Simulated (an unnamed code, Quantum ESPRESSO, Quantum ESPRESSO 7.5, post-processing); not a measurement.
## Thickness dependence of 1T-SiS2

What does each added layer of 1T-SiS2 bring in screening, and what does it do to the gap?

Program: Quantum ESPRESSO 7.5. Level of theory: plane-wave DFT, RPBE, GBRV ultrasoft pseudopotentials made under PBE (geometry by the unnamed code with PAW datasets; geometry under PBE and PBE-D3(BJ)). Results are calculated unless marked as measured.

Report form: the programs' logs are mostly left out.

### Step 1. Starting point

The cell holds 3 atoms: 2 S and 1 Si. Its edges and angles: a = 3.300 Å, b = 3.300 Å, c = 18.789 Å, α = 90.0°, β = 90.0°, γ = 120.0°. It derives from SiS2. Vacuum lies along c.

This sheet is a model structure: its symmetry is held, and its stability is not tested here.

### Step 2. Relaxation with the unnamed code, 1 layer

The geometry comes first, from a plane-wave PAW code, so that the later runs on this slab share one structure.

Contents of input.yaml:

```yaml
crystal:
  lattice:
    - [3.3, 0.0, 0.0]
    - [-1.65, 2.8578838325, 0.0]
    - [0.0, 0.0, 18.788854382]
  atoms:
    - { symbol: S, position: [0.6666666667, 0.3333333333, 0.4523958634] }
    - { symbol: Si, position: [0.0, 0.0, 0.5] }
    - { symbol: S, position: [0.3333333333, 0.6666666667, 0.5476041366] }
kpoints:
  mp_grid: { grid: [12, 12, 1] }
hamiltonian:
  xc: pbe
scf:
  occupations: { method: fermi_dirac, width: 0.05 }
  convergence: { dr2_threshold: 1.0e-08 }
efield:
  axis: 3
  dipole_correction: true
  ramp_position: 0.97
  ramp_width: 0.04
relax:
  f_tol: 0.01
  cell: { fix: [c, alpha, beta] }
output:
  write_potential: true
  write_density: true
  volumetric_format: npy
```

Started as:

```bash
dft run input.yaml --threads 4 --pin off --max-ram 8192MiB --backend cpu --events-out ev --progress --plain --runs-dir out
```

Run time: 6.9 s. Hardware: 4 threads of Arm Neoverse V2, shared host; peak memory 0.39 GiB; 24 s of CPU time.

Step by step:

```tsv
step	energy less that of the first step (eV)	largest force component (eV/Å)
1	0.0000	6.4364
2	-2.1369	3.3731
3	-2.8913	0.5378
4	-2.8887	0.5537
5	-2.9097	0.0006
6*	-2.9097	0.0006
```

Relaxation steps marked * repeat the geometry before them on a plane-wave basis chosen anew for their cell, so energy and pressure can jump there. Relaxation step 4 was tried and not accepted.

Forces are held to the 6 operations that the run works with; a distortion that breaks them can't arise in this run.

The atoms that moved most (Å):

```tsv
atom	dx	dy	dz	length
S3	0.000	0.000	0.429	0.429
S1	0.000	0.000	-0.429	0.429
```

Final coordinates:

```xyz
3
Lattice="3.3000 0.0000 0.0000 -1.6500 2.8579 0.0000 0.0000 0.0000 18.7889" Properties=species:S:1:pos:R:3
S     1.6500    0.9526    8.0706
Si    0.0000    0.0000    9.3944
S     0.0000    1.9052   10.7183
```

Numbers from this step:

```
free energy                                                      : -2441.5976 eV
Fermi energy                                                     : -1.891 eV
gap by band count                                                : 1.407 eV
symmetry operations                                              : 6
dipole along the normal                                          : 1.71e-6 e·Å
vacuum level at the upper face over a Fermi level inside the gap : 5.756 eV
vacuum level at the lower face over a Fermi level inside the gap : 5.756 eV
```

### Step 3. Ground state, 1 layer: no field

The zero-field run is the reference. tefield and dipfield are on already, so that all runs share k-points and boundary.

Level of this step: plane-wave DFT, RPBE, GBRV ultrasoft pseudopotentials made under PBE (Quantum ESPRESSO 7.5). input_dft overrides the functional of the files.

Contents of n1.f0.in:

```
&control
  prefix = 'n1.f0'
  outdir = './out'
  pseudo_dir = './pseudo'
  calculation = 'scf'
  tprnfor = .true.
  tefield = .true.
  dipfield = .true.
/
&system
  ibrav = 0
  nat = 3
  ntyp = 2
  ecutwfc = 40
  ecutrho = 200
  input_dft = 'rpbe'
  occupations = 'smearing'
  smearing = 'fd'
  degauss = 0.004
  edir = 3
  emaxpos = 0.97
  eopreg = 0.04
  eamp = 0.0
  nbnd = 12
/
&electrons
  conv_thr = 1e-09
  mixing_beta = 0.4
  electron_maxstep = 120
  mixing_mode = 'plain'
/
ATOMIC_SPECIES
  S   32.0600  s_pbe_v1.4.uspp.F.UPF
  Si  28.0850  si_pbe_v1.uspp.F.UPF
CELL_PARAMETERS angstrom
  3.29997924577640 0.00000000000000 0.00000000000000
  -1.64998962288820 2.85786585880378 0.00000000000000
  0.00000000000000 0.00000000000000 18.78885438200000
ATOMIC_POSITIONS crystal
  S   0.666666666667 0.333333333333 0.429540575772
  Si  -0.000000000000 -0.000000000000 0.499999999889
  S   0.333333333333 0.666666666667 0.570459424339
K_POINTS automatic
  12 12 1 0 0 0
```

Started as:

```bash
OMP_NUM_THREADS=1 mpirun -n 4 pw.x -nk 4 -in n1.f0.in > n1.f0.out
```

This step gave:

- free energy: -788.8208 eV
- Fermi energy: -1.796 eV
- dipole along the normal: 0 e·Å
- valence top, on the run's zero: -2.564 eV
- conduction bottom, on the run's zero: -1.085 eV
- gap by band count: 1.479 eV

The run needed 11 iterations to bring the estimated error under 1e-09 Ry; the largest force on any atom, held or free, is 0.06 eV/Å.

### Step 4. Electrostatic potential, 1 layer

plot_num = 11 writes the bare and Hartree potential. It leaves out exchange and correlation, which fade slowly, so it flattens close to the surface.

Contents of n1.f0.pot.in:

```
&inputpp
  prefix = 'n1.f0'
  outdir = './out'
  filplot = 'n1.f0.pot.dat'
  plot_num = 11
/
```

Started as:

```bash
OMP_NUM_THREADS=1 mpirun -n 4 pp.x -in n1.f0.pot.in > n1.f0.pot.out
```

Read from the output:

| Quantity | Value |
| --- | --- |
| slope of the potential above | 2.52e-5 eV/Å |
| upper vacuum line continued to the top atoms, over the valence top | 6.418 eV |
| slope of the potential below | -2.69e-5 eV/Å |
| lower vacuum line continued to the bottom atoms, over the valence top | 6.418 eV |
| vacuum level at the upper face over the valence top of the mesh | 6.418 eV |
| vacuum level at the lower face over the valence top of the mesh | 6.418 eV |

Electrostatic potential energy of an electron, with the sawtooth; zero at the highest filled level of the SCF mesh. Potential energy, planar mean against z:

```tsv
z (Å)	potential energy, planar mean (eV)
0.0	6.42
0.5	6.42
1.0	6.42
1.5	6.42
2.0	6.42
2.5	6.42
3.0	6.42
3.5	6.42
4.0	6.42
4.5	6.42
5.0	6.41
5.5	6.40
6.0	6.34
6.5	6.06
7.0	4.71
7.5	-1.45
8.0	-11.5
8.5	-8.20
9.0	-8.01
9.5	-10.4
10.0	-6.38
10.5	-10.9
11.0	-8.28
11.5	2.28
12.0	5.54
12.5	6.23
13.0	6.38
13.5	6.41
14.0	6.42
14.5	6.42
15.0	6.42
15.5	6.42
16.0	6.42
16.5	6.42
17.0	6.42
17.5	6.42
18.0	6.42
18.5	6.42
```

### Step 5. Self-consistent run, 1 layer: field 0.1 V/Å

eamp is the field in Hartree atomic units (1 a.u. = 51.42 V/Å). With dipfield on, it is the field in the vacuum beside an isolated sheet. The run starts from the density of the one before.

n1.f1.in is the input of step 3 with these lines changed:

```diff
@@ -1,3 +1,3 @@
 &control
-  prefix = 'n1.f0'
+  prefix = 'n1.f1'
   outdir = './out'
@@ -22,3 +22,3 @@
   eopreg = 0.04
-  eamp = 0.0
+  eamp = 0.00194469
   nbnd = 12
@@ -30,2 +30,3 @@
   mixing_mode = 'plain'
+  startingpot = 'file'
 /
```

Started as:

```bash
cp -r out/n1.f0.save out/n1.f1.save
OMP_NUM_THREADS=1 mpirun -n 4 pw.x -nk 4 -in n1.f1.in > n1.f1.out
```

Numbers from this step:

| Item | Value |
| --- | --- |
| free energy | -788.8220 eV |
| Fermi energy | -1.783 eV |
| dipole along the normal | 0.02380 e·Å |
| valence top, on the run's zero | -2.550 eV |
| conduction bottom, on the run's zero | -1.071 eV |

### Step 6. Potential by pp.x, 1 layer

Contents of n1.f1.pot.in:

```
&inputpp
  prefix = 'n1.f1'
  outdir = './out'
  filplot = 'n1.f1.pot.dat'
  plot_num = 11
/
```

Started as:

```bash
OMP_NUM_THREADS=1 mpirun -n 4 pp.x -in n1.f1.pot.in > n1.f1.pot.out
```

This step gave:

| Property | Result |
| --- | --- |
| slope of the potential above | 0.1000 eV/Å |
| upper vacuum line continued to the top atoms, over the valence top | 6.322 eV |
| slope of the potential below | 0.09997 eV/Å |
| lower vacuum line continued to the bottom atoms, over the valence top | 6.514 eV |

The slope in the vacuum is 0.100 eV/Å for an applied 0.10 V/Å, as it should be.

### Step 7. Bands along a path, 1 layer: no field

The density is frozen and the levels are solved along a path.

n1.f0.bands.in is the input of step 5 with these lines changed:

```diff
@@ -1,7 +1,6 @@
 &control
-  prefix = 'n1.f1'
+  prefix = 'n1.f0.bands'
   outdir = './out'
   pseudo_dir = './pseudo'
-  calculation = 'scf'
-  tprnfor = .true.
+  calculation = 'bands'
   tefield = .true.
@@ -22,3 +21,3 @@
   eopreg = 0.04
-  eamp = 0.00194469
+  eamp = 0.0
   nbnd = 12
@@ -26,7 +25,6 @@
 &electrons
-  conv_thr = 1e-09
+  conv_thr = 1e-07
   mixing_beta = 0.4
   electron_maxstep = 120
-  mixing_mode = 'plain'
-  startingpot = 'file'
+  mixing_mode = 'local-TF'
 /
@@ -43,3 +41,7 @@
   S   0.333333333333 0.666666666667 0.570459424339
-K_POINTS automatic
-  12 12 1 0 0 0
+K_POINTS crystal_b
+4
+  0.0000000000 0.0000000000 0.0000000000 12
+  0.5000000000 0.0000000000 0.0000000000 12
+  0.3333333333 0.3333333333 0.0000000000 12
+  0.0000000000 0.0000000000 0.0000000000 1
```

Started as:

```bash
cp -r out/n1.f0.save out/n1.f0.bands.save
cp out/n1.f0.xml out/n1.f0.bands.xml
OMP_NUM_THREADS=1 mpirun -n 4 pw.x -nk 4 -in n1.f0.bands.in > n1.f0.bands.out
```

Read from the output:

```
dipole along the normal              : 0 e·Å
valence top, on the run's zero       : -2.554 eV
conduction bottom, on the run's zero : -1.084 eV
gap by band count                    : 1.469 eV
```

Band numbers count within the set of bands kept for display. The electronic bands at the labelled points (eV, zero at the highest filled level of the SCF mesh; v1 is the highest filled band, c1 the lowest empty one):

```tsv
point	v4	v3	v2	v1	c1	c2	c3	c4
Γ	-0.42	-0.42	-0.36	-0.36	3.91	4.62	5.24	5.24
halfway	-2.42	-2.14	-0.83	-0.15	2.91	5.63	6.18	6.57
M	-2.93	-2.49	-1.00	-0.57	1.48	5.23	5.46	6.65
halfway	-4.18	-2.97	-1.20	-0.82	2.80	6.05	6.58	6.60
K	-4.74	-4.27	-1.01	-1.01	3.22	6.63	6.63	7.90
halfway	-3.68	-1.68	-1.33	-0.49	3.70	5.66	6.43	6.79
Γ	-0.42	-0.42	-0.36	-0.36	3.91	4.62	5.24	5.24
```

Along this path the valence top lies between Γ and M and the conduction bottom at M.

### Step 8. Polarisability from the dipole between 0 and 0.1 V/A, 1 layer

This step gave:

```
change of slope in the vacuum : 0.10000 eV/Å
polarisability a cell         : 3.427 Å³
sheet polarisability 4πα/A    : 4.566 Å
```

Table of change of the potential energy, second field less first by z:

```tsv
z (Å)	change of the potential energy, second field less first (eV)
0	-0.355
1	-0.610
2	-0.510
3	-0.410
4	-0.310
5	-0.211
6	-0.114
7	-0.0363
8	-0.00943
9	-0.00584
10	0.00718
11	0.0123
12	0.0500
13	0.135
14	0.233
15	0.333
16	0.433
17	0.533
18	0.633
```

### Step 9. Geometry from the unnamed code, 2 layers

Level of this step: plane-wave DFT, PBE-D3(BJ), unnamed-code PAW (unnamed code).

System of this step: 1T-SiS2, 2 layers, AA stacking. The cell holds 6 atoms: 4 S and 2 Si. Its edges and angles: a = 3.300 Å, b = 3.300 Å, c = 23.878 Å, α = 90.0°, β = 90.0°, γ = 120.0°. It derives from SiS2. Vacuum lies along c.

input.yaml, the sections that differ from step 2:

```yaml
crystal:
  lattice:
    - [3.3, 0.0, 0.0]
    - [-1.65, 2.8578838325, 0.0]
    - [0.0, 0.0, 23.877708764]
  atoms:
    - { symbol: S, position: [0.6666666667, 0.3333333333, 0.3559805542] }
    - { symbol: Si, position: [0.0, 0.0, 0.3934392233] }
    - { symbol: S, position: [0.3333333333, 0.6666666667, 0.4308978924] }
    - { symbol: S, position: [0.6666666667, 0.3333333333, 0.5691021076] }
    - { symbol: Si, position: [0.0, 0.0, 0.6065607767] }
    - { symbol: S, position: [0.3333333333, 0.6666666667, 0.6440194458] }
hamiltonian:
  xc: pbe
  dispersion: d3bj
# kpoints, scf, efield, relax, output: as in step 2
```

Started as:

```bash
dft run input.yaml --threads 4 --pin off --max-ram 8192MiB --backend cpu --events-out ev --progress --plain --runs-dir out
```

The job ended after 18 s (4 threads; peak memory 0.46 GiB).

Step by step:

```tsv
step	energy less that of the first step (eV)	largest force component (eV/Å)	pressure (GPa)	volume (Å³)
1	0.0000	6.3484	17.40	225.19
2	-4.0638	3.3669	6.40	230.74
3	-5.4770	0.7883	1.48	224.76
4	-5.6273	0.1317	0.14	222.01
5	-5.6556	0.1955	0.01	222.87
6	-5.6619	0.0394	-0.01	221.10
7	-5.6619	0.0003	0.00	221.13
8*	-5.6618	0.0003	-0.01	221.13
```

Relaxation steps marked * repeat the geometry before them on a plane-wave basis chosen anew for their cell, so energy and pressure can jump there.

Forces are held to the 6 operations that the run works with; a distortion that breaks them can't arise in this run.

```tsv
cell as run	before	after	change
a (Å)	3.300	3.270	-0.9 %
b (Å)	3.300	3.270	-0.9 %
```

The atoms that moved most (Å, along periodic axes as changes of fractional coordinates times the final cell, across vacuum about the mean position):

```tsv
atom	dx	dy	dz	length
S6	0.000	0.000	0.771	0.771
S1	0.000	0.000	-0.771	0.771
Si2	0.000	0.000	-0.340	0.340
Si5	0.000	0.000	0.340	0.340
S3	0.000	0.000	0.089	0.089
S4	0.000	0.000	-0.089	0.089
```

Final coordinates:

```cif
data_structure
_symmetry_space_group_name_H-M 'P 1'
_symmetry_Int_Tables_number 1
_cell_length_a 3.2701
_cell_length_b 3.2701
_cell_length_c 23.8777
_cell_angle_alpha 90.000
_cell_angle_beta 90.000
_cell_angle_gamma 120.000
_cell_volume 221.13
loop_
_atom_site_label
_atom_site_type_symbol
_atom_site_fract_x
_atom_site_fract_y
_atom_site_fract_z
_atom_site_occupancy
S1 S 0.66667 0.33333 0.32369 1
Si2 Si 0.00000 0.00000 0.37920 1
S3 S 0.33333 0.66667 0.43461 1
S4 S 0.66667 0.33333 0.56539 1
Si5 Si 0.00000 0.00000 0.62080 1
S6 S 0.33333 0.66667 0.67631 1
```

This step gave:

```
free energy                                                      : -4884.9198 eV
Fermi energy                                                     : 0.4984 eV
gap by band count                                                : 1.375 eV
dipole along the normal                                          : 1.81e-6 e·Å
vacuum level at the upper face over a Fermi level inside the gap : 5.680 eV
vacuum level at the lower face over a Fermi level inside the gap : 5.680 eV
```

### Step 10. SCF with pw.x, 2 layers: no field

Level of this step: plane-wave DFT, RPBE, GBRV ultrasoft pseudopotentials made under PBE (Quantum ESPRESSO 7.5). input_dft overrides the functional of the files.

Contents of n2.f0.in:

```
&control
  prefix = 'n2.f0'
  outdir = './out'
  pseudo_dir = './pseudo'
  calculation = 'scf'
  tprnfor = .true.
  tefield = .true.
  dipfield = .true.
/
&system
  ibrav = 0
  nat = 6
  ntyp = 2
  ecutwfc = 40
  ecutrho = 200
  input_dft = 'rpbe'
  occupations = 'smearing'
  smearing = 'fd'
  degauss = 0.004
  edir = 3
  emaxpos = 0.97
  eopreg = 0.04
  eamp = 0.0
  nbnd = 20
/
&electrons
  conv_thr = 1e-09
  mixing_beta = 0.4
  electron_maxstep = 120
  mixing_mode = 'plain'
/
ATOMIC_SPECIES
  S   32.0600  s_pbe_v1.4.uspp.F.UPF
  Si  28.0850  si_pbe_v1.uspp.F.UPF
CELL_PARAMETERS angstrom
  3.27012317570822 0.00000000000000 0.00000000000000
  -1.63506158785411 2.83200974366756 -0.00000000000000
  0.00000000000000 -0.00000000000000 23.87770876400000
ATOMIC_POSITIONS crystal
  S   0.666666666667 0.333333333333 0.323693984844
  Si  -0.000000000000 -0.000000000000 0.379197583078
  S   0.333333333333 0.666666666667 0.434611342065
  S   0.666666666667 0.333333333333 0.565388707610
  Si  0.000000000000 -0.000000000000 0.620802311698
  S   0.333333333333 0.666666666667 0.676306070704
K_POINTS automatic
  12 12 1 0 0 0
```

Started as:

```bash
OMP_NUM_THREADS=1 mpirun -n 4 pw.x -nk 4 -in n2.f0.in > n2.f0.out
```

This step gave:

| Item | Value |
| --- | --- |
| free energy | -1577.4746 eV |
| Fermi energy | 0.587 eV |
| dipole along the normal | 0 e·Å |
| valence top, on the run's zero | -0.1613 eV |
| conduction bottom, on the run's zero | 1.286 eV |
| gap by band count | 1.447 eV |

### Step 11. Potential by pp.x, 2 layers

Contents of n2.f0.pot.in:

```
&inputpp
  prefix = 'n2.f0'
  outdir = './out'
  filplot = 'n2.f0.pot.dat'
  plot_num = 11
/
```

Started as:

```bash
OMP_NUM_THREADS=1 mpirun -n 4 pp.x -in n2.f0.pot.in > n2.f0.pot.out
```

Numbers from this step:

```
slope of the potential above                                          : 4.02e-5 eV/Å
upper vacuum line continued to the top atoms, over the valence top    : 6.325 eV
slope of the potential below                                          : -2.82e-5 eV/Å
lower vacuum line continued to the bottom atoms, over the valence top : 6.325 eV
vacuum level at the upper face over the valence top of the mesh       : 6.325 eV
vacuum level at the lower face over the valence top of the mesh       : 6.325 eV
```

### Step 12. Self-consistent run, 2 layers: field 0.1 V/Å

n2.f1.in is the input of step 10 with these lines changed:

```diff
@@ -1,3 +1,3 @@
 &control
-  prefix = 'n2.f0'
+  prefix = 'n2.f1'
   outdir = './out'
@@ -22,3 +22,3 @@
   eopreg = 0.04
-  eamp = 0.0
+  eamp = 0.00194469
   nbnd = 20
@@ -30,2 +30,3 @@
   mixing_mode = 'plain'
+  startingpot = 'file'
 /
```

Started as:

```bash
cp -r out/n2.f0.save out/n2.f1.save
OMP_NUM_THREADS=1 mpirun -n 4 pw.x -nk 4 -in n2.f1.in > n2.f1.out
```

This step gave:

- free energy: -1577.4770 eV
- Fermi energy: 0.6015 eV
- dipole along the normal: 0.04701 e·Å
- valence top, on the run's zero: -0.1100 eV
- conduction bottom, on the run's zero: 1.257 eV
- gap by band count: 1.367 eV

### Step 13. Electrostatic potential, 2 layers

Contents of n2.f1.pot.in:

```
&inputpp
  prefix = 'n2.f1'
  outdir = './out'
  filplot = 'n2.f1.pot.dat'
  plot_num = 11
/
```

Started as:

```bash
OMP_NUM_THREADS=1 mpirun -n 4 pp.x -in n2.f1.pot.in > n2.f1.pot.out
```

Read from the output:

- slope of the potential above: 0.1000 eV/Å
- upper vacuum line continued to the top atoms, over the valence top: 6.250 eV
- slope of the potential below: 0.09997 eV/Å
- lower vacuum line continued to the bottom atoms, over the valence top: 6.327 eV

The slope in the vacuum is 0.100 eV/Å for an applied 0.10 V/Å, as it should be.

### Step 14. Bands along a path, 2 layers: no field

n2.f0.bands.in is the input of step 12 with these lines changed:

```diff
@@ -1,7 +1,6 @@
 &control
-  prefix = 'n2.f1'
+  prefix = 'n2.f0.bands'
   outdir = './out'
   pseudo_dir = './pseudo'
-  calculation = 'scf'
-  tprnfor = .true.
+  calculation = 'bands'
   tefield = .true.
@@ -22,3 +21,3 @@
   eopreg = 0.04
-  eamp = 0.00194469
+  eamp = 0.0
   nbnd = 20
@@ -26,7 +25,6 @@
 &electrons
-  conv_thr = 1e-09
+  conv_thr = 1e-07
   mixing_beta = 0.4
   electron_maxstep = 120
-  mixing_mode = 'plain'
-  startingpot = 'file'
+  mixing_mode = 'local-TF'
 /
@@ -46,3 +44,7 @@
   S   0.333333333333 0.666666666667 0.676306070704
-K_POINTS automatic
-  12 12 1 0 0 0
+K_POINTS crystal_b
+4
+  0.0000000000 0.0000000000 0.0000000000 12
+  0.5000000000 0.0000000000 0.0000000000 12
+  0.3333333333 0.3333333333 0.0000000000 12
+  0.0000000000 0.0000000000 0.0000000000 1
```

Started as:

```bash
cp -r out/n2.f0.save out/n2.f0.bands.save
cp out/n2.f0.xml out/n2.f0.bands.xml
OMP_NUM_THREADS=1 mpirun -n 4 pw.x -nk 4 -in n2.f0.bands.in > n2.f0.bands.out
```

Read from the output:

| Quantity | Value |
| --- | --- |
| dipole along the normal | 0 e·Å |
| valence top, on the run's zero | -0.1500 eV |
| conduction bottom, on the run's zero | 1.286 eV |
| gap by band count | 1.436 eV |

Band numbers count within the set of bands kept for display. The electronic bands at the labelled points (eV, zero at the highest filled level of the SCF mesh; v1 is the highest filled band, c1 the lowest empty one):

```tsv
point	v4	v3	v2	v1	c1	c2	c3	c4
Γ	-0.37	-0.37	-0.36	-0.36	4.03	4.30	4.68	4.71
halfway	-1.24	-0.58	-0.24	-0.16	2.82	2.99	5.55	5.78
M	-1.21	-1.10	-0.69	-0.60	1.45	1.48	5.03	5.12
halfway	-1.50	-1.22	-1.04	-0.81	2.74	2.85	5.78	6.13
K	-1.36	-1.36	-0.93	-0.93	2.89	3.43	6.18	6.18
halfway	-1.49	-1.39	-0.75	-0.32	3.72	3.75	5.66	5.70
Γ	-0.37	-0.37	-0.36	-0.36	4.03	4.30	4.68	4.71
```

Along this path the valence top lies between Γ and M and the conduction bottom at M.

(Part 1 of 2 ends here.)

[Logs are printed without paths, hosts, clocks, repeated set-up lines and the standing remarks that a program may print on its own settings, such as how far it seeks lower states.]

[Hosts, paths, dates, database ids (printed as entryN), source tags and the programs' standing remarks are cut or masked in the printed files.]

[Maps of the electrostatic potential energy from the unnamed code leave out the sawtooth potential of an applied field or a dipole correction, so their vacuum need not be flat; planar profiles and work functions include it.]
